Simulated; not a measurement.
# Calculated records

## Structural relaxation of twisted 2H-MoSe2/1T-TaS2 bilayer, 13.17° (114 atoms)

The cell holds 114 atoms: 19 Mo, 38 Se, 19 Ta and 38 S. Its edges and angles: a = 14.493 Å, b = 14.493 Å, c = 21.570 Å, α = 90.0°, β = 90.0°, γ = 120.0°. It derives from MoSe2 and TaS2. 2H-MoSe2 (a = 3.29 A) under 1T-TaS2 (a = 3.36 A), bilayer, commensurate cell of 19 unit cells a layer, twist 13.17 deg, both strained to the mean lattice constant; facing atoms 3.17 A apart; 12 A of vacuum; flat layers, displaced by a Gaussian of 0.01 A; then relaxed. Regions: layer 1, 57 atoms (19 Mo and 38 Se); layer 2, 57 atoms (19 Ta and 38 S). Vacuum lies along c.

- method: Kohn-Sham DFT, PBE+D4, PAW (set soft_2, large core), plane waves
- program: unnamed code
- settings of one run: cutoff 420 eV, 1×1×1 k-mesh, Gaussian occupations, smearing width 0.05 eV
- cost: 3 runs, 57 s in all on 1 × NVIDIA GB200 with 32 threads of Arm Neoverse V2, shared host (the runs of this entry)
- notes: This run has no spin polarisation although its electron count is odd. One k-point samples the zone, so gaps and level spacings can miss the band edges. The program’s warnings: datasets by core and xc potential rough in thin density. Levels near the Fermi energy are neither full nor empty under the smearing, so no gap is quoted. The electron count is odd and the run has no spin polarisation, so levels at the top are partly filled by construction. Sampling is at Γ alone, for a cell whose shortest periodic width is 13 Å, which is coarse for a cell with partly filled levels. Spin–orbit coupling is left out, which matters for the levels of the heavy elements.
- energy change in the relaxation: -11.09 meV/atom
- r.m.s. displacement: 0.26 Å
- largest displacement: 0.525 Å
- free energy per atom: -3642.6604 eV/atom
- r.m.s. force component: 0.00633 eV/Å
- wall time of the 3 DFT runs: 57 s

Relaxation lowers the energy by 11.1 meV/atom and moves atoms by 0.26 Å r.m.s.; the r.m.s. force component goes from 0.19 to 0.0063 eV/Å. By the final cutoffs no bond was broken or made. From the first step to the last the energy fell by 1.264 eV, and the largest move was 0.52 Å (Ta58).

[Hosts, paths, dates, database ids (printed as entryN), source tags and the programs' standing remarks are cut or masked in the printed files.]
